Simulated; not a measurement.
**Simulated STM of Pd(110)-(3x1)-Sb surface alloy**

Wanted: filled- and empty-state images of Pd(110)-(3x1)-Sb surface alloy.

Program: an electronic-structure code. Level of theory: plane-wave DFT, PBE, built-in PAW, in the first sound run; inputs show where later runs differ. Results are calculated unless marked as measured.

This is a report of a sequence of runs, with most program output left out.

## (1) The starting structure

The cell holds 15 atoms: 14 Pd and 1 Sb. Its edges and angles: a = 3.890 Å, b = 8.252 Å, c = 22.801 Å, α = 90.0°, β = 90.0°, γ = 90.0°. Vacuum lies along c.

## (2) Relaxing the slab

The structure is relaxed first, because levels and dipoles at a surface follow the positions of the outer atoms.

Contents of input.yaml:

```yaml
crystal:
  lattice:
    - [3.89, 0.0, 0.0]
    - [0.0, 8.2519361364, 0.0]
    - [0.0, 0.0, 22.8012907576]
  atoms:
    - { symbol: Pd, position: [0.0, 0.0, 0.3727859133] }
    - { symbol: Pd, position: [0.0, 0.33333333, 0.3727859133] }
    - { symbol: Pd, position: [0.0, 0.66666667, 0.3727859133] }
    - { symbol: Pd, position: [0.5, 0.16666667, 0.4331036692] }
    - { symbol: Pd, position: [0.5, 0.5, 0.4331036692] }
    - { symbol: Pd, position: [0.5, 0.83333333, 0.4331036692] }
    - { symbol: Pd, position: [0.0, 0.0, 0.4934214251] }
    - { symbol: Pd, position: [0.0, 0.33333333, 0.4934214251] }
    - { symbol: Pd, position: [0.0, 0.66666667, 0.4934214251] }
    - { symbol: Pd, position: [0.5, 0.16666667, 0.5537391809] }
    - { symbol: Pd, position: [0.5, 0.5, 0.5537391809] }
    - { symbol: Pd, position: [0.5, 0.83333333, 0.5537391809] }
    - { symbol: Pd, position: [0.0, 0.0, 0.6140569368] }
    - { symbol: Pd, position: [0.0, 0.33333333, 0.6140569368] }
    - { symbol: Sb, position: [0.0, 0.66666667, 0.6272140867] }
kpoints:
  mp_grid: { grid: [7, 4, 1] }
hamiltonian:
  xc: pbe
scf:
  occupations: { method: fermi_dirac, width: 0.1 }
  convergence: { dr2_threshold: 1.0e-08 }
efield:
  axis: 3
  dipole_correction: true
  ramp_position: 0.97
  ramp_width: 0.06
relax:
  f_tol: 0.015
  max_steps: 90
  constraints: [{ sites: [0, 1, 2, 3, 4, 5] }]
output:
  write_potential: true
  write_density: true
  volumetric_format: npy
```

Started as:

```
> dft run input.yaml --threads 4 --pin off --max-ram 6144MiB --backend cpu --events-out ev --progress --plain --runs-dir out
```

The job ended after 2.3 min (4 threads of Intel Xeon Platinum 8488C (Sapphire Rapids), shared host; peak memory 2.8 GiB).

Relaxation path:

```tsv
step	energy less that of the first step (eV)	largest force component (eV/Å)
1	0.0000	1.4058
2	-0.3713	0.2367
3	-0.4127	0.0578
4	-0.4143	0.0101
```

The run keeps the 4 symmetry operations that it works with, so distortions that break them were not tested.

The atoms that moved most (Å):

```tsv
atom	dx	dy	dz	length
Sb15	0.000	0.000	-0.237	0.237
Pd12	0.000	0.009	0.158	0.159
Pd11	0.000	-0.009	0.158	0.159
Pd10	0.000	0.000	0.146	0.146
Pd14	0.000	0.010	0.119	0.119
Pd13	0.000	-0.010	0.119	0.119
Pd7	0.000	0.013	0.048	0.050
Pd8	0.000	-0.013	0.048	0.050
```

This step gave:

```yaml
energy_at_zero_smearing: -104100.6107 eV
work_function_upper_face: 4.586 eV
work_function_lower_face: 4.853 eV
dipole_along_the_normal: 0.04743 e·Å
step_between_the_vacuum_levels: -0.2674 eV
```

The relaxation took 4 steps and lowered the energy by 0.41 eV; the largest force on the free atoms ends at 0.010 eV/Å.

The work function of the upper face is 4.59 eV.

## (3) Band densities for the images

This step: plane-wave DFT, PBE, built-in PAW; Tersoff-Hamann images.

In the Tersoff-Hamann model the current follows the density of the states between the Fermi level and the bias, at the tip's place. That density is a faint tail, so the mesh is dense, empty bands are added and converged tightly, and narrow windows give the spectrum.

Contents of input.yaml:

```yaml
crystal:
  lattice:
    - [3.89, 0.0, 0.0]
    - [0.0, 8.2519361364, 0.0]
    - [0.0, 0.0, 22.8012907576]
  atoms:
    - { symbol: Pd, position: [0.0, 1.7e-09, 0.3727859133] }
    - { symbol: Pd, position: [0.0, 0.3333333317, 0.3727859133] }
    - { symbol: Pd, position: [0.0, 0.6666666667, 0.3727859133] }
    - { symbol: Pd, position: [0.5, 0.1666666667, 0.4331036692] }
    - { symbol: Pd, position: [0.5, 0.5000000017, 0.4331036692] }
    - { symbol: Pd, position: [0.5, 0.8333333317, 0.4331036692] }
    - { symbol: Pd, position: [0.0, 0.0015662661, 0.4955258844] }
    - { symbol: Pd, position: [0.0, 0.3317670672, 0.4955258844] }
    - { symbol: Pd, position: [0.0, 0.6666666667, 0.4954540998] }
    - { symbol: Pd, position: [0.5, 0.1666666667, 0.5601390613] }
    - { symbol: Pd, position: [0.5, 0.4988954266, 0.5606894866] }
    - { symbol: Pd, position: [0.5, 0.8344379068, 0.5606894866] }
    - { symbol: Pd, position: [0.0, -0.0012273039, 0.6192751061] }
    - { symbol: Pd, position: [0.0, 0.3345606373, 0.6192751061] }
    - { symbol: Sb, position: [0.0, 0.6666666667, 0.6167999074] }
kpoints:
  mp_grid: { grid: [16, 8, 1] }
hamiltonian:
  xc: pbe
scf:
  occupations: { method: fermi_dirac, width: 0.05 }
  convergence: { dr2_threshold: 1.0e-09 }
  n_extra_bands: 30
efield:
  axis: 3
  dipole_correction: true
  ramp_position: 0.97
  ramp_width: 0.06
output:
  band_densities:
    - { e_range: [-0.1, 0] }
    - { e_range: [-0.5, 0] }
    - { e_range: [-1.0, 0] }
    - { e_range: [0, 0.1] }
    - { e_range: [0, 0.5] }
    - { e_range: [0, 1.0] }
    - { e_range: [-2.0, -1.8] }
    - { e_range: [-1.8, -1.6] }
    - { e_range: [-1.6, -1.4] }
    - { e_range: [-1.4, -1.2] }
    - { e_range: [-1.2, -1.0] }
    - { e_range: [-1.0, -0.8] }
    - { e_range: [-0.8, -0.6] }
    - { e_range: [-0.6, -0.4] }
    - { e_range: [-0.4, -0.2] }
    - { e_range: [-0.2, 0.0] }
    - { e_range: [0.0, 0.2] }
    - { e_range: [0.2, 0.4] }
    - { e_range: [0.4, 0.6] }
    - { e_range: [0.6, 0.8] }
    - { e_range: [0.8, 1.0] }
    - { e_range: [1.0, 1.2] }
    - { e_range: [1.2, 1.4] }
    - { e_range: [1.4, 1.6] }
    - { e_range: [1.6, 1.8] }
    - { e_range: [1.8, 2.0] }
  band_residual_tolerance: 0.0001
  dos: { projected: true, e_range: [-5, 4] }
  write_potential: true
  write_density: true
  volumetric_format: npy
```

It took 3.3 min on 4 threads; peak memory 4.5 GiB; 13 min of CPU time.

This step gave:

| Item | Value |
| --- | --- |
| energy at zero smearing | -104100.5642 eV |
| work function, upper face | 4.604 eV |
| work function, lower face | 4.886 eV |
| dipole along the normal | 0.05005 e·Å |
| decay constant at -0.1 V | 1.160 Å⁻¹ |
| decay constant at -0.5 V | 1.193 Å⁻¹ |
| decay constant at -1 V | 1.215 Å⁻¹ |
| decay constant at +0.1 V | 1.116 Å⁻¹ |
| decay constant at +0.5 V | 1.110 Å⁻¹ |
| decay constant at +1 V | 1.086 Å⁻¹ |
| step between the vacuum levels | -0.2821 eV |

Tip height over the top atom over a1 and a2. Constant current at the density 1.333e-04 e/Å^3, sample bias +0.5 V.

Ten even steps from '0' (2.75 Å) to '9' (3.14 Å), each cell a mean:
```
999998776554444445567789999
999888766544333344566788899
888877665433222233456677888
888776654322111122345667788
888776554321100112345567788
888876654321000012345667888
888877654321000012345677888
888877654321000012345677888
888776654321000012345667788
888776554321100112345567788
888776654322111122345667788
888877665433222233456677888
999888766544333344566788899
999998776654444445667789999
999998876654444445667889999
999988776554433445567788999
888887665543333334556678888
888777655433322333455677788
888777655433322333455677788
888887765543333334556778888
999988776554433445567788999
999998876654444445667889999
```
Columns: a1 from 0 to 0.963; rows upwards: a2 from 0 to 0.967.

Tip height over the top atom over a1 and a2. Constant current at the density 4.651e-06 e/Å^3, sample bias +1 V.

Ten even steps from '0' (4.69 Å) to '9' (5.19 Å), each cell a mean:
```
777777776666666666667777777
666666665555555555556666666
555555444444444444444455555
444433333222222222233333444
333332222111111111122223333
222222111100000000111122222
222221110000000000001112222
222221110000000000001112222
222222111100000000111122222
333332222111111111122223333
444443333322222222333334444
555555544444444444444555555
666666665555555555556666666
777777777666666666677777777
888888888777777777788888888
999999888888888888888899999
999999999998888889999999999
999999999999999999999999999
999999999999999999999999999
999999999988888888999999999
999999888888888888888899999
888888888777777777788888888
```
Columns: a1 from 0 to 0.963; rows upwards: a2 from 0 to 0.967.

Tip height over the top atom over a1 and a2. Constant current at the density 1.223e-04 e/Å^3, sample bias -0.5 V.

Ten even steps from '_' (2.69 Å) to '@' (3.23 Å), each cell a mean:
```
%%%%%%######**++++==----::::::::----==++++**######%%%%
##########****++====--::::::::::::--====++****########
######******++++==----::........::----==++++******####
########****++++==--::::........::::--==++++****######
%%%%%%######**++++==--::::::::::::--==++++**######%%%%
@@@@@@%%%%%%##**++++==----::::----==++++**##%%%%%%@@@@
@@@@@@@@@@%%%%##**++====--------====++**##%%%%@@@@@@@@
@@@@@@@@@@%%####**++====--------====++**####%%@@@@@@@@
@@@@@@%%%%####**++++==----::::----==++++**####%%%%@@@@
%%%%%%####****++++==--::::::::::::--==++++****####%%%%
########****++++==--::::........::::--==++++****######
######******++++==----::::....::::----==++++******####
##########****++====--::::::::::::--====++****########
%%%%%%######**++++==----::::::::----==++++**######%%%%
%%%%######****++++==----::::::::----==++++****######%%
########****++++==----::........::----==++++****######
********++++====--::::....____....::::--====++++******
++++++++====----::::..____________..::::----====++++++
++++++++====----::::..____________..::::----====++++++
********++++====--::::....____....::::--====++++******
########****++++==----::::....::::----==++++****######
%%%%######****++++==----::::::::----==++++****######%%
```
Columns: a1 from 0 to 0.963; rows upwards: a2 from 0 to 0.967.

Tip height over the top atom over a1 and a2. Constant current at the density 1.877e-06 e/Å^3, sample bias -1 V.

Values in Å, 12 rows by 16 columns, each cell a mean:
```
5.06 5.05 5.04 5.03 5.01 4.99 4.97 4.96 4.96 4.97 4.98 5.00 5.02 5.03 5.05 5.05
5.05 5.05 5.04 5.02 5.00 4.98 4.96 4.95 4.95 4.96 4.97 4.99 5.01 5.03 5.04 5.05
5.05 5.04 5.03 5.01 4.99 4.97 4.95 4.94 4.93 4.94 4.96 4.98 5.00 5.02 5.04 5.04
5.05 5.04 5.03 5.01 4.99 4.97 4.95 4.93 4.93 4.94 4.96 4.98 5.00 5.02 5.04 5.05
5.05 5.04 5.03 5.01 4.99 4.97 4.95 4.93 4.93 4.94 4.96 4.98 5.00 5.02 5.04 5.05
5.05 5.04 5.03 5.01 4.99 4.97 4.95 4.94 4.94 4.95 4.96 4.98 5.00 5.02 5.04 5.05
5.05 5.05 5.04 5.02 5.00 4.99 4.97 4.96 4.96 4.96 4.98 4.99 5.01 5.03 5.04 5.05
5.06 5.05 5.04 5.03 5.01 4.99 4.97 4.96 4.96 4.97 4.98 5.00 5.02 5.03 5.05 5.05
5.04 5.04 5.03 5.01 4.99 4.98 4.96 4.95 4.95 4.95 4.97 4.98 5.00 5.02 5.03 5.04
5.03 5.02 5.01 5.00 4.98 4.96 4.94 4.93 4.93 4.93 4.95 4.97 4.99 5.00 5.02 5.03
5.03 5.03 5.02 5.00 4.98 4.96 4.95 4.94 4.93 4.94 4.95 4.97 4.99 5.01 5.02 5.03
5.05 5.04 5.04 5.02 5.00 4.98 4.97 4.96 4.95 4.96 4.97 4.99 5.01 5.03 5.04 5.05
```
Columns: a1 from 0 to 0.963; rows upwards: a2 from 0 to 0.967.

Density over a1 and a2. Constant height 5 Å over the top atom, sample bias +0.5 V.

Values in units of 1e-6 e/Å³, 12 rows by 16 columns, each cell a mean:
```
1.8 1.8 1.8 1.7 1.7 1.6 1.6 1.6 1.6 1.6 1.6 1.6 1.7 1.7 1.8 1.8
1.7 1.7 1.6 1.6 1.5 1.5 1.4 1.4 1.4 1.4 1.5 1.5 1.6 1.6 1.6 1.7
1.5 1.5 1.5 1.4 1.4 1.3 1.3 1.3 1.2 1.3 1.3 1.3 1.4 1.4 1.5 1.5
1.4 1.4 1.4 1.3 1.3 1.2 1.2 1.2 1.2 1.2 1.2 1.3 1.3 1.4 1.4 1.4
1.5 1.4 1.4 1.4 1.3 1.3 1.2 1.2 1.2 1.2 1.2 1.3 1.3 1.4 1.4 1.5
1.6 1.6 1.5 1.5 1.4 1.4 1.3 1.3 1.3 1.3 1.4 1.4 1.5 1.5 1.5 1.6
1.7 1.7 1.7 1.7 1.6 1.6 1.5 1.5 1.5 1.5 1.5 1.6 1.6 1.7 1.7 1.7
1.8 1.8 1.8 1.8 1.7 1.7 1.6 1.6 1.6 1.6 1.6 1.7 1.7 1.8 1.8 1.8
1.8 1.8 1.8 1.8 1.7 1.7 1.6 1.6 1.6 1.6 1.7 1.7 1.7 1.8 1.8 1.8
1.8 1.8 1.8 1.8 1.7 1.7 1.6 1.6 1.6 1.6 1.6 1.7 1.7 1.8 1.8 1.8
1.8 1.8 1.8 1.8 1.7 1.7 1.6 1.6 1.6 1.6 1.7 1.7 1.7 1.8 1.8 1.8
1.9 1.8 1.8 1.8 1.7 1.7 1.6 1.6 1.6 1.6 1.7 1.7 1.7 1.8 1.8 1.8
```
Columns: a1 from 0 to 0.963; rows upwards: a2 from 0 to 0.967.

Local density of states 4 A over the top atom against energy, zero at the Fermi level; values in e/(Å³ eV):

```tsv
energy (eV)	mean over the cell	over Sb (atom 15)	over Pd (atom 13)
-1.90	7.9e-6	1.8e-5	6.9e-6
-1.70	7.5e-6	1.8e-5	5.7e-6
-1.50	1.3e-5	2.3e-5	1.1e-5
-1.30	8.9e-6	7.9e-6	1.3e-5
-1.10	1.1e-5	8.3e-6	1.5e-5
-0.90	1.7e-5	1.0e-5	2.7e-5
-0.70	2.5e-5	2.8e-5	3.5e-5
-0.50	1.7e-5	1.8e-5	2.2e-5
-0.30	2.6e-5	4.1e-5	3.0e-5
-0.10	2.4e-5	3.8e-5	2.7e-5
-0.05	2.2e-5	3.1e-5	2.6e-5
0.05	2.7e-5	3.7e-5	3.2e-5
0.10	2.5e-5	3.2e-5	3.0e-5
0.30	3.0e-5	3.3e-5	3.6e-5
0.50	3.8e-5	2.7e-5	5.2e-5
0.70	4.4e-5	2.2e-5	6.6e-5
0.90	7.3e-5	5.2e-5	1.0e-4
1.10	2.2e-5	2.2e-5	3.3e-5
1.30	7.7e-5	1.6e-4	5.9e-5
1.50	8.6e-5	1.2e-4	1.0e-4
1.70	9.6e-5	1.5e-4	8.3e-5
1.90	1.9e-4	2.4e-4	2.0e-4
```

States from -0.1 to 0 eV. Table of planar mean of the window's density by height over the top atom:

```tsv
height over the top atom (Å)	planar mean of the window's density (e/Å³)
1.50	6.1e-4
1.75	3.6e-4
2.00	2.1e-4
2.25	1.2e-4
2.50	6.8e-5
2.75	3.9e-5
3.00	2.2e-5
3.25	1.2e-5
3.50	7.0e-6
3.75	4.0e-6
4.00	2.2e-6
4.25	1.2e-6
4.50	6.9e-7
4.75	3.8e-7
5.00	2.1e-7
5.25	1.2e-7
5.50	6.6e-8
5.75	3.7e-8
6.00	2.0e-8
6.25	1.1e-8
6.50	6.3e-9
6.75	3.6e-9
7.00	2.0e-9
```

Projected DOS per atom over height of the atomic layer and energy from the Fermi level. Layers: Pd3 Pd3 Pd3 Pd3 SbPd2 from below.

Ten even steps from '0' (0.01 states/eV) to '9' (3.32 states/eV), each cell a mean:
```
00000
00000
00000
00000
00000
00000
00000
00001
00001
55422
97655
86466
75545
73445
85666
65655
56563
58474
24452
25662
15752
01221
```
Columns: height of the atomic layer (Å) from 8.5 to 14.1 (not evenly spaced); rows upwards: energy from the Fermi level (eV) from -4.97 to 3.92.

Band density in the cb plane at fractional x = 0.000, with atoms of Pd and Sb within 0.2 Å of it.

Ten steps, logarithmic in the rise over the least value, from '0' (0.00 Å⁻³) to '9' (0.19 Å⁻³), each cell a mean:
```
00001368997413689863025786421000000000000000
00001246875201367631013464310000000000000000
00000123442100134310001222100000000000000000
00000011111000011100000000000000000000000000
00000124553100234320000011110000000000000000
00000247886301467641000011211000000000000000
00001247997301478741000111221000000000000000
00001247997301478741000111221000000000000000
00000247987301467741000011211000000000000000
00000134554100244420000011110000000000000000
00000011111000011100000000000000000000000000
00000112332100123210001121100000000000000000
00001246775201357531012454210000000000000000
00001368997413679863025676421000000000000000
00001368998513799974136786531000000000000000
00001357997412579753025675421000000000000000
00000135665201257531012443210000000000000000
00000012232000023210001111100000000000000000
00000011221000012210000110000000000000000000
00000134664201246521012442210000000000000000
00001357997402578752024675421000000000000000
00001368998513799974136786531000000000000000
```
Columns run along c (16.0 Å, from fractional 0.24 to 0.94 of the cell), rows up along b (8.3 Å). Atoms in or near the plane, at fractional coordinates: Pd at (0.37, 0.00), Pd at (0.37, 0.33), Pd at (0.37, 0.67), Pd at (0.50, 0.00), Pd at (0.50, 0.33), Pd at (0.50, 0.67), Pd at (0.62, 0.00), Pd at (0.62, 0.33), Sb at (0.62, 0.67).

Band density in the cb plane at fractional x = 0.000, with atoms of Pd and Sb within 0.2 Å of it.

Ten steps, logarithmic in the rise over the least value, from '0' (0.0 Å⁻³) to '9' (1.1 Å⁻³), each cell a mean:
```
00001368998513688873136887531000000000000000
00001246775301467642014665321000000000000000
00000123332100133321002332110000000000000000
00000111111000011100001111000000000000000000
00001234443200234320000011110000000000000000
00001357886411467642110011211000000000000000
00002469998521578753110111221000000000000000
00012469998521578753110111221000000000000000
00001357887411467642110011221000000000000000
00001234554200234321000011110000000000000000
00000111111000011100000111000000000000000000
00000112332100123210001232110000000000000000
00001245665301356642014565321000000000000000
00001368898412688863136887531000000000000000
00002368998513799974137888631000000000000000
00001358887412688863136777531000000000000000
00001245664201356531013554310000000000000000
00000112222100122210001111100000000000000000
00000112221000112210001111100000000000000000
00001234554201356531013443210000000000000000
00001357887412578763125776531000000000000000
00002469998513799974137888631000000000000000
```
Columns run along c (16.0 Å, from fractional 0.24 to 0.94 of the cell), rows up along b (8.3 Å). Atoms in or near the plane, at fractional coordinates: Pd at (0.37, 0.00), Pd at (0.37, 0.33), Pd at (0.37, 0.67), Pd at (0.50, 0.00), Pd at (0.50, 0.33), Pd at (0.50, 0.67), Pd at (0.62, 0.00), Pd at (0.62, 0.33), Sb at (0.62, 0.67).

(Part 1 of 2 ends here.)

[Logs are printed without paths, hosts, clocks, repeated set-up lines and the standing remarks that a program may print on its own settings, such as how far it seeks lower states.]

[Hosts, paths, dates, database ids (printed as entryN), source tags and the programs' standing remarks are cut or masked in the printed files.]
